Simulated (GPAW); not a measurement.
**Te2Pd (1T monolayer): changed settings of a GW run in GPAW**

A base run on Te2Pd (1T monolayer), then changed inputs.

Calculated with GPAW 26.7.0; PBE and many-body steps on it, plane waves.

## Step 1: Starting point

The cell holds 3 atoms: 1 Pd and 2 Te. Cell: a = 4.029 Å, b = 4.029 Å, c = 14.400 Å, α = 90.0°, β = 90.0°, γ = 120.0°. Vacuum lies along c.

Coordinates:

```xyz
3
Lattice="4.0291 0.0000 0.0000 -2.0145 3.4893 0.0000 0.0000 0.0000 14.4000" Properties=species:S:1:pos:R:3
Pd    0.0000    0.0000    7.2000
Te    0.0000    2.3262    8.5708
Te    2.0145    1.1631    5.8292
```

The structure was relaxed with PBE. The runs that relaxed it are not among those shown. Spin-orbit coupling is left out unless a step names it.

## Step 2: Base

This step: GPAW 26.7.0; G0W0 on PBE, plane waves, PAW.

Now the one-shot GW correction: screening in the RPA, then the self-energy of the levels asked for.

Contents of run.py:

```python
import json
import numpy as np
from gpaw.mpi import world
from gpaw.response.g0w0 import G0W0

gw = G0W0('full.gpw',
    filename='gw',
    kpts=[0, 1],
    bands=(12, 16),
    ecut=24,
    nbands=54,
    truncation='2D',
    integrate_gamma='sphere',
    q0_correction=True,
    frequencies={'type': 'nonlinear', 'domega0': 0.15, 'omega2': 15.0},
    eta=0.1,
    nblocksmax=True)
gw.calculate()
res = {mode: {k: v for k, v in r.items() if k != 'sigma_eskwn'}
       for mode, r in gw.all_results.items()}

if world.rank == 0:
    with open('result.json', 'w') as f:
        json.dump(res, f, default=lambda x: x.tolist())
```

Run with:

```bash
$ mpirun -n 8 gpaw python run.py
```

Numbers of over 12 decimals in the logs are rounded to 6 here.

The program printed:

```text
Using integrator: PointIntegrator
NonLinearFrequencyDescriptor(from 0.000 to 72.497 eV, 162 points)
Nonperiodic BCs:  [False False  True]
Using integrator: PointIntegrator
NonLinearFrequencyDescriptor(from 0.000 to 72.497 eV, 162 points)
Nonperiodic BCs:  [False False  True]
Applying analytical 2D correction to W:
    Evaluating Gamma point contribution to W on a 23x23x1 grid
  ___  _ _ _
 |   || | | |
 | | || | | |
 |__ ||_____|
 |___|

BZ k-points: Symmetries present (total): 12

  [... matrices ...]
36 k-points: 6 x 6 x 1 Monkhorst-Pack grid + [1/12,1/12,0.000000]
7 k-points in the irreducible part of the Brillouin zone
       k-points in crystal coordinates                weights
   0:     0.00000000    0.00000000    0.00000000          1/36
   1:     0.16666667    0.00000000    0.00000000          6/36
   2:     0.33333333   -0.16666667    0.00000000          6/36
   3:     0.33333333    0.00000000    0.00000000          6/36
   4:     0.33333333    0.33333333    0.00000000          2/36
   5:     0.50000000    0.33333333    0.00000000         12/36
   6:     0.50000000    0.50000000    0.00000000          3/36

Distributing spins, k-points and bands (1 x 2 x 4) over 1 process
Number of blocks: 8

Quasi particle states:
k-points (IBZ indices): [0, 1]
Band range: (12, 16)
  [... matrices ...]
Computational parameters:
Plane wave cut-off: 24 eV
Number of bands: 54
Coulomb cutoff: 2D
Broadening: 0.1 eV

fxc modes: GW
Kernel: RPA
Using full-frequency real axis integration
Summing all q:

Calculating screened Coulomb potential
2D Coulomb truncation
NonLinearFrequencyDescriptor(from 0.000 to 72.497 eV, 162 points)
Removing empty qpoint cache files...

Calculating chi0 body with:
    Ground state adapter containing:
    Number of spins: 1
    Number of kpoints: 36
    Number of irreducible kpoints: 7
    Number of completely occupied states: 14
    Number of partially occupied states: 14
    Occupied states memory: 6.15234375 M / cpu

    Linear response parametrization:
    q_c: [1.3877787807814457e-17, 1.3877787807814457e-17, 0.0]
    Number of frequency points: 162
    Planewave cutoff: 24.0
    Number of bands: 54
    Number of planewaves: 65
    Broadening (eta): 0.1
    comm.size: 8
    kncomm.size: 1
    blockcomm.size: 8

    Memory estimate of potentially large arrays:
        chi0_wGG: 1.305485 M / cpu
Integrating chi0 body.

Symmetries of q_c:
    Direct symmetries (Uq -> q): 12
    Indirect symmetries (TUq -> q): 0
In total 12 allowed symmetries.

  [... matrices ...]
7 groups of equivalent kpoints. 80.555556% reduction.

Integral kind: spectral function
Integrating chi0 head and wings.

Symmetries of q_c:
    Direct symmetries (Uq -> q): 12
    Indirect symmetries (TUq -> q): 0
In total 12 allowed symmetries.

  [... matrices ...]
7 groups of equivalent kpoints. 80.555556% reduction.

Integral kind: spectral function wings

Calculating chi0 body with:
    Ground state adapter containing:
    Number of spins: 1
    Number of kpoints: 36
    Number of irreducible kpoints: 7
    Number of completely occupied states: 14
    Number of partially occupied states: 14
[... the further q-points ...]

Results:
f:      Occupation numbers
eps:     KS-eigenvalues [eV]
vxc:     KS vxc [eV]
exx:     Exact exchange [eV]
sigma:   Self-energies [eV]
dsigma:  Self-energy derivatives
Z:       Renormalization factors
qp:      QP-energies [eV]

k-point 0 (0): (0.000, 0.000, 0.000)                GW
band       f     eps     vxc     exx   sigma  dsigma       Z      qp
                                                                   GW
  12   1.000  -0.137 -14.880 -15.581   1.359  -0.470   0.680   0.311
  13   1.000  -0.137 -14.880 -15.581   1.359  -0.470   0.680   0.311
  14   0.000   1.538 -19.634 -16.695  -1.466  -0.546   0.647   2.492
  15   0.000   1.538 -19.634 -16.695  -1.465  -0.546   0.647   2.492

k-point 1 (1): (0.167, 0.000, 0.000)                GW
band       f     eps     vxc     exx   sigma  dsigma       Z      qp
                                                                   GW
  12   1.000  -0.553 -16.029 -17.320   1.842  -0.477   0.677  -0.180
  13   1.000  -0.412 -13.158 -14.054   1.303  -0.507   0.663  -0.142
  14   0.000   0.362 -18.118 -15.817  -1.070  -0.488   0.672   1.189
  15   0.000   1.387 -18.516 -15.387  -1.659  -0.529   0.654   2.349
```

It took 19 s on 8 MPI ranks of Arm Neoverse V2, shared host; peak memory 2.9 GiB.

This step gave:

| Quantity | Value |
| --- | --- |
| G0W0 gap on the points computed | 0.8782 eV |
| least direct G0W0 gap on the computed points | 1.331 eV |
| Z at the valence top | 0.6805 |
| Z at the conduction bottom | 0.6722 |
| starting gap on the mesh | 0.4984 eV |
| k of the valence top | 0, 0, 0 |
| k of the conduction bottom | 0.1667, 0, 0 |

The gap on the mesh goes from 0.50 eV to 0.88 eV, a correction of +0.38 eV.

## Step 3: No empty band in the sums

run.py, as its differences from that of step 2:

```diff
@@ -9,4 +9,4 @@
     bands=(12, 16),
-    ecut=24,
-    nbands=54,
+    ecut=32,
+    nbands=14,
     truncation='2D',
```

Run with:

```bash
$ mpirun -n 8 gpaw python run.py
```

The program printed:

```text
Using integrator: PointIntegrator
NonLinearFrequencyDescriptor(from 0.000 to 51.722 eV, 143 points)
Nonperiodic BCs:  [False False  True]
Using integrator: PointIntegrator
NonLinearFrequencyDescriptor(from 0.000 to 51.722 eV, 143 points)
Nonperiodic BCs:  [False False  True]
Applying analytical 2D correction to W:
    Evaluating Gamma point contribution to W on a 23x23x1 grid
  ___  _ _ _
 |   || | | |
 | | || | | |
 |__ ||_____|
 |___|

BZ k-points: Symmetries present (total): 12

  [... matrices ...]
36 k-points: 6 x 6 x 1 Monkhorst-Pack grid + [1/12,1/12,0.000000]
7 k-points in the irreducible part of the Brillouin zone
       k-points in crystal coordinates                weights
   0:     0.00000000    0.00000000    0.00000000          1/36
   1:     0.16666667    0.00000000    0.00000000          6/36
   2:     0.33333333   -0.16666667    0.00000000          6/36
   3:     0.33333333    0.00000000    0.00000000          6/36
   4:     0.33333333    0.33333333    0.00000000          2/36
   5:     0.50000000    0.33333333    0.00000000         12/36
   6:     0.50000000    0.50000000    0.00000000          3/36

Distributing spins, k-points and bands (1 x 2 x 4) over 1 process
Number of blocks: 8

Quasi particle states:
k-points (IBZ indices): [0, 1]
Band range: (12, 16)
  [... matrices ...]
Computational parameters:
Plane wave cut-off: 32 eV
Number of bands: 14
Coulomb cutoff: 2D
Broadening: 0.1 eV

fxc modes: GW
Kernel: RPA
Using full-frequency real axis integration
Summing all q:

Calculating screened Coulomb potential
2D Coulomb truncation
NonLinearFrequencyDescriptor(from 0.000 to 51.722 eV, 143 points)
Removing empty qpoint cache files...

Calculating chi0 body with:
    Ground state adapter containing:
    Number of spins: 1
    Number of kpoints: 36
[...]
q_c: [1.3877787807814457e-17, 1.3877787807814457e-17, 0.0]
    Number of frequency points: 143
    Planewave cutoff: 32.0
    Number of bands: 14
    Number of planewaves: 79
    Broadening (eta): 0.1
    comm.size: 8
    kncomm.size: 1
    blockcomm.size: 8

    Memory estimate of potentially large arrays:
        chi0_wGG: 1.702238 M / cpu
Integrating chi0 body.

Symmetries of q_c:
    Direct symmetries (Uq -> q): 12
    Indirect symmetries (TUq -> q): 0
In total 12 allowed symmetries.

  [... matrices ...]
7 groups of equivalent kpoints. 80.555556% reduction.

Integral kind: spectral function
Integrating chi0 head and wings.

Symmetries of q_c:
    Direct symmetries (Uq -> q): 12
    Indirect symmetries (TUq -> q): 0
In total 12 allowed symmetries.

  [... matrices ...]
7 groups of equivalent kpoints. 80.555556% reduction.

Integral kind: spectral function wings

Calculating chi0 body with:
    Ground state adapter containing:
    Number of spins: 1
    Number of kpoints: 36
    Number of irreducible kpoints: 7
    Number of completely occupied states: 14
    Number of partially occupied states: 14
[... the further q-points ...]

Results:
f:      Occupation numbers
eps:     KS-eigenvalues [eV]
vxc:     KS vxc [eV]
exx:     Exact exchange [eV]
sigma:   Self-energies [eV]
dsigma:  Self-energy derivatives
Z:       Renormalization factors
qp:      QP-energies [eV]

k-point 0 (0): (0.000, 0.000, 0.000)                GW
band       f     eps     vxc     exx   sigma  dsigma       Z      qp
                                                                   GW
  12   1.000  -0.137 -14.880 -15.581   0.000   0.000   1.000  -0.838
  13   1.000  -0.137 -14.880 -15.581   0.000   0.000   1.000  -0.838
  14   0.000   1.538 -19.634 -16.695   0.000   0.000   1.000   4.478
[...]
k-point 1 (1): (0.167, 0.000, 0.000)                GW
band       f     eps     vxc     exx   sigma  dsigma       Z      qp
                                                                   GW
[...]
14   0.000   0.362 -18.118 -15.817   0.000   0.000   1.000   2.662
  15   0.000   1.387 -18.516 -15.387   0.000   0.000   1.000   4.516
```

Run time: 14 s. Hardware: 8 MPI ranks; peak memory 2.5 GiB.

The run ended normally, though the input holds a fault or crude settings.

The fault put into this input: no empty band in the sums. It printed a gap of 3.50 eV, an artefact of the input.

## Step 4: The runs together

Times are wall times on 8 MPI ranks of Arm Neoverse V2, shared host, good to a factor of about two.

```csv
run,mesh,bands,screening cutoff (eV),DFT gap (eV),gap on the mesh (eV),direct (eV),time
base,6×6×1,54,24,0.498,0.878,1.331,19 s
```

## Step 5: What came out

```
base         : 0.878 eV
known limits : not at the basis limit; no spin polarisation; d states lean on the start; no spin-orbit coupling
```

What this shows: Bands and cutoff are finite, so the gap is not at the basis limit. The miss can reach some tenths of an eV and take either sign; the mesh is an error of its own. These stock PAW sets were not made for GW; the filled d or f shell of Te lies in the frozen core, which bears on start and correction. In the G0W0 run levels were corrected at 2 k points alone, so a gap called «on the mesh» is the least over those, and an edge elsewhere would be missed. A denser mesh or path gives a starting gap of 0.26 eV: the GW mesh misses a band edge, so its gaps are not the fundamental one. Mesh or cutoff lie under what a gap needs, so these runs test behaviour and cost; their gaps are not to be quoted. The runs have no spin polarisation. For a closed low-spin shell that is the natural state; where a d or f shell is open it is a constraint, and the gap is then not the crystal's own. With d states at the gap, one-shot GW leans hard on its start. The many-body steps are scalar-relativistic: spin-orbit coupling is not in them.

[Paths, hosts, dates, memory and timing lines, banners, echoed tables and standing remarks are left out of the program output.]

[Logs are printed without paths, hosts, clocks, repeated set-up lines and the standing remarks that a program may print on its own settings, such as how far it seeks lower states.]

[Runs of the session that timed out or met a known fault of the program may be left out.]

[Hosts, paths, dates, database ids (printed as entryN), source tags and the programs' standing remarks are cut or masked in the printed files.]
